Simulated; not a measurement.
## Simulated STM of Ir(111)-c(4x2)-As, fcc site

What would an STM show on Ir(111)-c(4x2)-As, fcc site at several biases?

Program: an electronic-structure code. Level of theory: plane-wave DFT, PBE-D3(BJ), built-in PAW, in the first sound run; inputs show where later runs differ. Results are calculated unless marked as measured.

**1. The starting structure**

The cell holds 17 atoms: 16 Ir and 1 As. Its edges and angles: a = 5.431 Å, b = 4.703 Å, c = 25.789 Å, α = 90.0°, β = 90.0°, γ = 90.0°. Vacuum lies along c.

**2. Relaxing the slab**

The structure is relaxed first, because levels and dipoles at a surface follow the positions of the outer atoms.

File input.yaml:

```yaml
crystal:
  lattice:
    - [5.4305800795, 0.0, 0.0]
    - [0.0, 4.7030203061, 0.0]
    - [0.0, 0.0, 25.7894857258]
  atoms:
    - { symbol: Ir, position: [0.0, 0.0, 0.3295916828] }
    - { symbol: Ir, position: [0.25, 0.5, 0.3295916828] }
    - { symbol: Ir, position: [0.5, 0.0, 0.3295916828] }
    - { symbol: Ir, position: [0.75, 0.5, 0.3295916828] }
    - { symbol: Ir, position: [0.0, 0.66666667, 0.4155579195] }
    - { symbol: Ir, position: [0.25, 0.16666667, 0.4155579195] }
    - { symbol: Ir, position: [0.5, 0.66666667, 0.4155579195] }
    - { symbol: Ir, position: [0.75, 0.16666667, 0.4155579195] }
    - { symbol: Ir, position: [0.0, 0.33333333, 0.5015241562] }
    - { symbol: Ir, position: [0.25, 0.83333333, 0.5015241562] }
    - { symbol: Ir, position: [0.5, 0.33333333, 0.5015241562] }
    - { symbol: Ir, position: [0.75, 0.83333333, 0.5015241562] }
    - { symbol: Ir, position: [0.0, 0.0, 0.5874903929] }
    - { symbol: Ir, position: [0.25, 0.5, 0.5874903929] }
    - { symbol: Ir, position: [0.5, 0.0, 0.5874903929] }
    - { symbol: Ir, position: [0.75, 0.5, 0.5874903929] }
    - { symbol: As, position: [0.25, 0.1666666667, 0.6704083172] }
kpoints:
  mp_grid: { grid: [5, 6, 1] }
hamiltonian:
  xc: pbe
  dispersion: d3bj
scf:
  occupations: { method: fermi_dirac, width: 0.1 }
  convergence: { dr2_threshold: 1.0e-08 }
efield:
  axis: 3
  dipole_correction: true
  ramp_position: 0.97
  ramp_width: 0.06
relax:
  f_tol: 0.015
  max_steps: 90
  constraints: [{ sites: [0, 1, 2, 3, 4, 5, 6, 7] }]
output:
  write_potential: true
  write_density: true
  volumetric_format: npy
```

On the command line:

```bash
$ dft run input.yaml --threads 4 --pin off --max-ram 12288MiB --backend cpu --events-out ev --progress --plain --runs-dir out
```

Numbers of over 12 decimals in the logs are rounded to 6 here.

Log:

```text
Engine: dft, x86_64-unknown-linux-gnu
Pseudopotentials: kind: paw
Pseudopotential: Ir, paw, valence charge 17, recommended cutoff 420 eV (normal), Ir.paw
Pseudopotential: As, paw, valence charge 15, recommended cutoff 420 eV (normal), As.paw
Functional definition: PBE
  parameter kappa = 0.804
  parameter beta = 0.066725
  exchange = pbe_x(kappa = kappa, mu = beta*pi^2/3)
  correlation = pbe_c(beta = beta)
Crystal: 17 atoms, lattice volume = 658.667 Å³
Basis set: ecut = 420 eV, 12787 PW (Γ), exchange–correlation on 80×64×360 points (8 copies of the dense FFT grid, shifted against one another)
Bands: 173, of which v1, the nominal top of the filled ones, is band 144 counted from 1 (143 counted from 0)
Symmetry: 2 space group operations
Space group: Pm (ITA 6), of the structure as read, at distance tolerance 8.7e-5 Å
k-points: 12 of 30 (time reversal used)
Non-local potential: Ir, projectors of the file, l = 0: 3, l = 1: 2, l = 2: 2, l = 3: 1
Non-local potential: As, projectors of the file, l = 0: 2, l = 1: 2, l = 2: 3, l = 3: 1
PAW form: soft (Blöchl's): semilocal exchange-correlation on the pseudo side does not see the compensation charge
PAW one-centre angular grid: Ir, 590 points (default); XC on 64 Gauss nodes
PAW one-centre angular grid: As, 590 points (default); XC on 64 Gauss nodes
Initial density: superposition of atomic densities (neutral atoms: chi_scale 0, normalization atom), corrected by the library's trained network
Initial wavefunctions: pseudopotential atomic-orbital guess
Functional: x = pbe(κ = 0.804, μ = 0.219515), c = pbe(β = 0.066725)
SCF iter   1: F=—  HF=-195824.975148 eV  |F-HF|=—  |Δ(HF+E_count)|=         —  Δρ=1.04e-2  dr2=1.15e1  ethr=1.77e-3  p=0.195 e·Å  D=5.35e-2 V/Å  ΔV_dip=-1.38 eV  dr2_dipole=4.11e0  V_vac-E_F(+/−)=3.91/5.29 eV  ⟨swp⟩=7.4  Hψ=8509  notcnv=0  defer=42
efield: sawtooth ramp at fractional position 0.9700 (set: `efield.ramp_position`, or a place that a band, a saddle search or an elastic batch's reference lends), width 0.0600; the density the first Hamiltonian is built on has a dipole p = 0.195 e·Å; the dipole correction subtracts the counter field D = 5.35e-2 V/Å, which shifts the + side's vacuum level by -1.38 eV against the − side's; the planar-averaged density in the ramp window peaks in size at 2.2e-5 e/Å³
preconditioner: auto → LDOS  [metal: Δε(μ)=0.034 eV  Ē_g=6.291 eV  σ=0.100 eV  W_gap=0.08  n_scr=148 (ndim 8)  ℏωp=17.7 eV  f_vac=0.567  D(μ)=16.98/eV (n_scr^D=116)  β→1.0]
SCF iter   2: F=—  HF=-195824.758057 eV  |F-HF|=—  |Δ(HF+E_count)|=   2.17e-1  Δρ=3.71e-3  dr2=3.55e-1  ethr=1.77e-3  p=0.088 e·Å  D=2.42e-2 V/Å  ΔV_dip=-0.62 eV  dr2_dipole=1.30e-1  V_vac-E_F(+/−)=4.81/5.44 eV  ⟨swp⟩=2.2  Hψ=2513  notcnv=0  defer=66
SCF iter   3: F=—  HF=-195824.736495 eV  |F-HF|=—  |Δ(HF+E_count)|=   2.16e-2  Δρ=1.03e-3  dr2=2.07e-2  ethr=1.24e-4  p=0.120 e·Å  D=3.30e-2 V/Å  ΔV_dip=-0.85 eV  dr2_dipole=7.94e-4  V_vac-E_F(+/−)=4.65/5.50 eV  ⟨swp⟩=2.0  Hψ=3117  notcnv=0  defer=66
SCF iter   4: F=—  HF=-195824.734583 eV  |F-HF|=—  |Δ(HF+E_count)|=   1.91e-3  Δρ=2.12e-4  dr2=8.21e-4  ethr=7.20e-6  p=0.114 e·Å  D=3.14e-2 V/Å  ΔV_dip=-0.81 eV  dr2_dipole=1.30e-6  V_vac-E_F(+/−)=4.68/5.49 eV  ⟨swp⟩=2.0  Hψ=2941  notcnv=0  defer=66
SCF iter   5: F=—  HF=-195824.734597 eV  |F-HF|=—  |Δ(HF+E_count)|=   1.41e-5  Δρ=8.75e-5  dr2=1.18e-4  ethr=2.86e-7  p=0.115 e·Å  D=3.16e-2 V/Å  ΔV_dip=-0.82 eV  dr2_dipole=4.67e-6  V_vac-E_F(+/−)=4.68/5.50 eV  ⟨swp⟩=3.0  Hψ=3951  notcnv=0  defer=66
SCF iter   6: F=—  HF=-195824.734611 eV  |F-HF|=—  |Δ(HF+E_count)|=   1.49e-5  Δρ=2.61e-5  dr2=7.75e-6  ethr=4.12e-8  p=0.115 e·Å  D=3.17e-2 V/Å  ΔV_dip=-0.82 eV  dr2_dipole=3.20e-7  V_vac-E_F(+/−)=4.68/5.50 eV  ⟨swp⟩=2.2  Hψ=3056  notcnv=0  defer=66
SCF iter   7: F=—  HF=-195824.734549 eV  |F-HF|=—  |Δ(HF+E_count)|=   6.22e-5  Δρ=1.07e-5  dr2=1.81e-6  ethr=2.70e-9  p=0.115 e·Å  D=3.17e-2 V/Å  ΔV_dip=-0.82 eV  dr2_dipole=4.40e-8  V_vac-E_F(+/−)=4.68/5.50 eV  ⟨swp⟩=3.2  Hψ=4210  notcnv=0  defer=66
SCF iter   8: F=—  HF=-195824.734550 eV  |F-HF|=—  |Δ(HF+E_count)|=   4.01e-7  Δρ=3.89e-6  dr2=2.09e-7  ethr=6.31e-10  p=0.115 e·Å  D=3.17e-2 V/Å  ΔV_dip=-0.82 eV  dr2_dipole=2.24e-8  V_vac-E_F(+/−)=4.68/5.50 eV  ⟨swp⟩=2.1  Hψ=2980  notcnv=0  defer=66
SCF iter   9: F=—  HF=-195824.734550 eV  |F-HF|=—  |Δ(HF+E_count)|=   2.99e-7  Δρ=1.45e-6  dr2=2.61e-8  ethr=7.27e-11  p=0.115 e·Å  D=3.17e-2 V/Å  ΔV_dip=-0.82 eV  dr2_dipole=6.05e-10  V_vac-E_F(+/−)=4.68/5.50 eV  ⟨swp⟩=2.0  Hψ=3002  notcnv=0  defer=66
SCF iter  10: F=-195824.734550 eV  HF=-195824.734550 eV  |F-HF|=1.13e-8  |Δ(HF+E_count)|=   1.02e-7  Δρ=4.06e-7  dr2=1.89e-9  ethr=3.48e-12  p=0.115 e·Å  D=3.17e-2 V/Å  ΔV_dip=-0.82 eV  dr2_dipole=3.17e-11  V_vac-E_F(+/−)=4.68/5.50 eV  ⟨swp⟩=10.0  Hψ=14358  notcnv=0
SCF 1 converged in 10 iterations: F = -195824.734550 eV  dr2 = 1.89e-9
  greatest PAW one-centre occupation: 1.000 electrons in one spin orbital (limit 2), on the Ir atom at site 10 (counted from 0), in its partial waves of l = 0
relax step   1: F+E_penalty+E_count = -195824.73455005 eV  Δ(F+E_penalty+E_count) = +0.000e0 eV  max|allowed force component| = 3.079e0 eV/Å  Δτ_max = 0.0000 Å  (10 SCF iters, accepted)
Initial density: handed on by an earlier stage of this run
Initial wavefunctions: those handed on with the density
iter 1 solved again at ethr=1.40e-4 eV; its pass at ethr=3.10e-3 eV (dr2=4.03e-1 eV) is discarded
SCF iter   1: F=—  HF=-195825.216517 eV  |F-HF|=—  |Δ(HF+E_count)|=         —  Δρ=4.30e-3  dr2=4.51e-1  ethr=1.40e-4  p=0.115 e·Å  D=3.17e-2 V/Å  ΔV_dip=-0.82 eV  dr2_dipole=1.62e-1  V_vac-E_F(+/−)=4.70/5.52 eV  ⟨swp⟩=1.8  Hψ=7595  notcnv=0  defer=70
efield: sawtooth ramp at fractional position 0.9700 (set: `efield.ramp_position`, or a place that a band, a saddle search or an elastic batch's reference lends), width 0.0600; the density the first Hamiltonian is built on has a dipole p = 0.115 e·Å; the dipole correction subtracts the counter field D = 3.17e-2 V/Å, which shifts the + side's vacuum level by -0.82 eV against the − side's; the planar-averaged density in the ramp window peaks in size at 8.7e-7 e/Å³
preconditioner: auto → LDOS  [metal: Δε(μ)=0.012 eV  Ē_g=6.424 eV  σ=0.100 eV  W_gap=0.03  n_scr=148 (ndim 8)  ℏωp=17.7 eV  f_vac=0.571  D(μ)=17.89/eV (n_scr^D=122)  β→1.0]
SCF iter   2: F=—  HF=-195825.210327 eV  |F-HF|=—  |Δ(HF+E_count)|=   6.19e-3  Δρ=1.62e-3  dr2=4.94e-2  ethr=1.40e-4  p=0.097 e·Å  D=2.65e-2 V/Å  ΔV_dip=-0.68 eV  dr2_dipole=2.41e-3  V_vac-E_F(+/−)=4.81/5.49 eV  ⟨swp⟩=2.0  Hψ=3158  notcnv=0  defer=70
[...]
relax step   3: F+E_penalty+E_count = -195825.17808899 eV  Δ(F+E_penalty+E_count) = +2.116e-2 eV  max|allowed force component| = 3.588e-1 eV/Å  Δτ_max = 0.1689 Å  (10 SCF iters, rejected (line search))
[...]
relax step   4: F+E_penalty+E_count = -195825.24497210 eV  Δ(F+E_penalty+E_count) = -4.572e-2 eV  max|allowed force component| = 1.201e-1 eV/Å  Δτ_max = 0.0775 Å  (9 SCF iters, accepted)
[...]
relax step   5: F+E_penalty+E_count = -195825.24579602 eV  Δ(F+E_penalty+E_count) = -8.239e-4 eV  max|allowed force component| = 5.039e-2 eV/Å  Δτ_max = 0.0094 Å  (7 SCF iters, accepted)
SCF iter   1: F=—  HF=-195825.246166 eV  |F-HF|=—  |Δ(HF+E_count)|=         —  Δρ=1.73e-4  dr2=1.46e-4  ethr=7.22e-7  p=0.094 e·Å  D=2.58e-2 V/Å  ΔV_dip=-0.67 eV  dr2_dipole=3.44e-7  V_vac-E_F(+/−)=4.82/5.49 eV  ⟨swp⟩=2.8  Hψ=3695  notcnv=0  defer=71
efield: sawtooth ramp at fractional position 0.9700 (set: `efield.ramp_position`, or a place that a band, a saddle search or an elastic batch's reference lends), width 0.0600; the density the first Hamiltonian is built on has a dipole p = 0.094 e·Å; the dipole correction subtracts the counter field D = 2.58e-2 V/Å, which shifts the + side's vacuum level by -0.67 eV against the − side's; the planar-averaged density in the ramp window peaks in size at 8.1e-7 e/Å³
preconditioner: auto → LDOS  [metal: Δε(μ)=0.014 eV  Ē_g=6.462 eV  σ=0.100 eV  W_gap=0.04  n_scr=148 (ndim 8)  ℏωp=17.7 eV  f_vac=0.573  D(μ)=17.76/eV (n_scr^D=122)  β→1.0]
SCF iter   2: F=—  HF=-195825.246141 eV  |F-HF|=—  |Δ(HF+E_count)|=   2.52e-5  Δρ=7.22e-5  dr2=8.44e-5  ethr=5.10e-8  p=0.094 e·Å  D=2.58e-2 V/Å  ΔV_dip=-0.67 eV  dr2_dipole=4.36e-8  V_vac-E_F(+/−)=4.82/5.49 eV  ⟨swp⟩=3.0  Hψ=4469  notcnv=0  defer=71
SCF iter   3: F=—  HF=-195825.246090 eV  |F-HF|=—  |Δ(HF+E_count)|=   5.11e-5  Δρ=2.92e-5  dr2=1.26e-5  ethr=2.94e-8  p=0.094 e·Å  D=2.58e-2 V/Å  ΔV_dip=-0.67 eV  dr2_dipole=1.86e-10  V_vac-E_F(+/−)=4.82/5.49 eV  ⟨swp⟩=2.1  Hψ=3239  notcnv=0  defer=71
SCF iter   4: F=—  HF=-195825.246062 eV  |F-HF|=—  |Δ(HF+E_count)|=   2.77e-5  Δρ=6.81e-6  dr2=4.51e-7  ethr=4.40e-9  p=0.094 e·Å  D=2.58e-2 V/Å  ΔV_dip=-0.67 eV  dr2_dipole=1.67e-10  V_vac-E_F(+/−)=4.82/5.49 eV  ⟨swp⟩=2.8  Hψ=3348  notcnv=0  defer=71
SCF iter   5: F=—  HF=-195825.246062 eV  |F-HF|=—  |Δ(HF+E_count)|=   1.48e-7  Δρ=2.14e-6  dr2=6.80e-8  ethr=1.57e-10  p=0.094 e·Å  D=2.58e-2 V/Å  ΔV_dip=-0.67 eV  dr2_dipole=1.27e-11  V_vac-E_F(+/−)=4.82/5.49 eV  ⟨swp⟩=2.9  Hψ=3957  notcnv=0  defer=71
SCF iter   6: F=-195825.246062 eV  HF=-195825.246062 eV  |F-HF|=5.91e-8  |Δ(HF+E_count)|=   8.77e-8  Δρ=8.01e-7  dr2=4.10e-9  ethr=3.48e-12  p=0.094 e·Å  D=2.58e-2 V/Å  ΔV_dip=-0.67 eV  dr2_dipole=2.81e-11  V_vac-E_F(+/−)=4.82/5.49 eV  ⟨swp⟩=8.7  Hψ=15814  notcnv=0
SCF 6 converged in 6 iterations: F = -195825.246062 eV  dr2 = 4.10e-9
relax step   6: F+E_penalty+E_count = -195825.24606242 eV  Δ(F+E_penalty+E_count) = -2.664e-4 eV  max|allowed force component| = 4.851e-3 eV/Å  Δτ_max = 0.0034 Å  (6 SCF iters, accepted)
NSCF: frozen V_eff on 12 k-points
the band table was solved once a step of the walk had ended and its energy, with any forces and stress, was formed, with the checks that follow a solve (9762 applications of the Hamiltonian). They found nothing against the state; the energy, forces and stress were not computed again (output.eigenvalues in the input reference)
WARN: The output density's exchange-correlation potential varies sharply where the density is thin. Do not read a vacuum level from v_tot or v_xc, or from such a field of the output density. On a cell that repeats whose density bears no net charge and no dipole along the vacuum's axis use v_es (v_loc + v_h of the components); under efield.dipole_correction with no amplitude use v_es + v_field, which holds any externa [...]
SCF converged after 6 iterations
Free energy (F): -195825.246062 eV
Harris-Foulkes:  -195825.246062 eV  (|F-HF|=5.91e-8)
Internal energy: -195824.664712 eV  (E = F + TS)
E sigma→0 (E₀):  -195824.955387 eV
Entropy (-TS):   -0.581350 eV (-34.197 meV/atom)
Fermi energy:    5.945998 eV
Dipole field:    D = 0.025823 V/Å  (p = 0.093996 e·Å, saw-weighted, corrected)
Work function:   Φ+ = 4.8200 eV   Φ− = 5.4860 eV
Levels:          The Fermi level and band energies are counted from a zero that moves with the ramp; work functions are not
--- Per-component energies (eV) ---
  E_band       = -6934.530625
  E_kinetic    = 10055.582045
  E_local      = -530700.531513  (includes V_loc(G=0)·N_el)
  E_nonlocal   = 495.550972
  E_hartree    = 260777.403412
  E_xc         = -4357.249245
  E_vxc        = -4867.585703  (∫ρ·V_xc dr)
  E_paw        = -149409.839787  (= ΣΔE_a)
  E_vpaw       = -3478.332663  (= ΣTr[D̂ρ^β])
  E_aug_tail   = 0.000887  (compensation charges beyond the density's cutoff)
  E_efield     = 0.001214  (sawtooth field / dipole correction)
  E_vefield    = 5.973606  (∫n·V_field dr)
  E_ewald      = 217323.635015
  E_disp       = -9.217712  (pairwise vdW)
  E_smearing   = -0.581350  (= −TS)
  E_closure    = 0.000000  (closes the sum)
  Σ components = -195825.246062   (vs F -195825.246062, Δ=0.00e0)
--- Forces (eV/Å), atoms counted from 1 ---
  atom   1  Ir     0.00280813    -0.01206501     0.28543957
  atom   2  Ir     0.00000000     0.04890613     0.47673187
  atom   3  Ir    -0.00280813    -0.01206501     0.28543957
  atom   4  Ir     0.00000000    -0.02123471     0.22468903
  atom   5  Ir     0.02899028    -0.06209355    -0.42841663
  atom   6  Ir     0.00000000     0.05373464    -0.31353861
  atom   7  Ir    -0.02899028    -0.06209355    -0.42841663
  atom   8  Ir     0.00000000     0.06656383    -0.10616969
  atom   9  Ir    -0.00193556    -0.00126845     0.00156567
  atom  10  Ir     0.00000000     0.00353116    -0.00127339
  atom  11  Ir     0.00193556    -0.00126845     0.00156567
  atom  12  Ir     0.00000000     0.00143209    -0.00057647
  atom  13  Ir     0.00075159    -0.00028000     0.00016361
  atom  14  Ir     0.00000000     0.00229271    -0.00246163
  atom  15  Ir    -0.00075159    -0.00028000     0.00016361
  atom  16  Ir     0.00000000    -0.00037608     0.00485145
  atom  17  As     0.00000000    -0.00343637     0.00024125
  max |Σ_I F_I| component: 1.74e-6 eV/Å
--- Band table (eV; the first three rows and the last of 12) ---
  k-point 0: bands = [... 140 lower, 5.9325, 5.9770, 6.0829, 6.1291, 6.2987, 6.5325, 6.6242, 6.6994, ... 25 higher]
  k-point 1: bands = [... 140 lower, 5.7427, 5.8831, 5.9844, 6.1328, 6.3888, 6.5268, 6.5491, 6.6159, ... 25 higher]
  k-point 2: bands = [... 140 lower, 5.9585, 6.0456, 6.0772, 6.1155, 6.2373, 6.2938, 6.3416, 6.4138, ... 25 higher]
  k-point 11: bands = [... 140 lower, 5.7410, 5.8229, 5.9159, 6.0165, 6.1949, 6.2161, 6.2698, 6.3528, ... 25 higher]
--- Relaxed structure (6 steps of the walk, 5 accepted, 0 SCFs on fresh bases) ---
  F+E_penalty+E_count = -195825.24606242 eV   max|allowed force component| = 4.851e-3 eV/Å
  atoms:
    - { symbol: Ir, position: [0.0, 0.0, 0.329592] }
    - { symbol: Ir, position: [0.25, 0.5, 0.329592] }
    - { symbol: Ir, position: [0.5, 0.0, 0.329592] }
    - { symbol: Ir, position: [0.75, 0.5, 0.329592] }
    - { symbol: Ir, position: [0.0, 0.66666667, 0.415558] }
    - { symbol: Ir, position: [0.25, 0.16666667, 0.415558] }
    - { symbol: Ir, position: [0.5, 0.66666667, 0.415558] }
    - { symbol: Ir, position: [0.75, 0.16666667, 0.415558] }
    - { symbol: Ir, position: [0.000891522, 0.333022, 0.501300] }
    - { symbol: Ir, position: [0.25, 0.835925, 0.500734] }
    - { symbol: Ir, position: [0.499108, 0.333022, 0.501300] }
    - { symbol: Ir, position: [0.75, 0.830779, 0.499409] }
    - { symbol: Ir, position: [-0.00425024, -0.00175196, 0.587472] }
    - { symbol: Ir, position: [0.25, 0.501041, 0.588045] }
    - { symbol: Ir, position: [0.504250, -0.00175196, 0.587472] }
    - { symbol: Ir, position: [0.75, 0.510116, 0.585332] }
    - { symbol: As, position: [0.25, 0.161743, 0.659697] }
```

Elapsed: 2.7 min, on 4 threads of Intel Xeon Platinum 8488C (Sapphire Rapids), shared host; peak memory 2.7 GiB; 10 min of CPU time.

Step by step:

| step | energy less that of the first step (eV) | largest force component (eV/Å) |
| --- | --- | --- |
| 1 | 0.0000 | 3.0785 |
| 2 | -0.4647 | 0.5765 |
| 3 | -0.4435 | 0.3588 |
| 4 | -0.5104 | 0.1201 |
| 5 | -0.5112 | 0.0504 |
| 6 | -0.5115 | 0.0049 |

Relaxation step 3 was tried and not accepted.

The run keeps the 2 symmetry operations that it works with, so distortions that break them were not tested.

The atoms that moved most (Å):

| atom | dx | dy | dz | length |
| --- | --- | --- | --- | --- |
| As17 | 0.000 | -0.023 | -0.276 | 0.277 |
| Ir16 | 0.000 | 0.048 | -0.056 | 0.073 |
| Ir12 | 0.000 | -0.012 | -0.055 | 0.056 |
| Ir15 | 0.023 | -0.008 | 0.000 | 0.025 |
| Ir13 | -0.023 | -0.008 | 0.000 | 0.025 |
| Ir10 | 0.000 | 0.012 | -0.020 | 0.024 |
| Ir14 | 0.000 | 0.005 | 0.014 | 0.015 |
| Ir11 | -0.005 | -0.001 | -0.006 | 0.008 |

Numbers from this step:

```
energy at zero smearing        : -195824.9554 eV
work function, upper face      : 4.820 eV
work function, lower face      : 5.486 eV
dipole along the normal        : 0.09400 e·Å
step between the vacuum levels : -0.6660 eV
```

The relaxation took 6 steps and lowered the energy by 0.51 eV; the largest force on the free atoms ends at 0.0049 eV/Å.

The work function of the upper face is 4.82 eV.

(Continued in part 2 of 3.)

[Logs are printed without paths, hosts, clocks, repeated set-up lines and the standing remarks that a program may print on its own settings, such as how far it seeks lower states.]

[Hosts, paths, dates, database ids (printed as entryN), source tags and the programs' standing remarks are cut or masked in the printed files.]
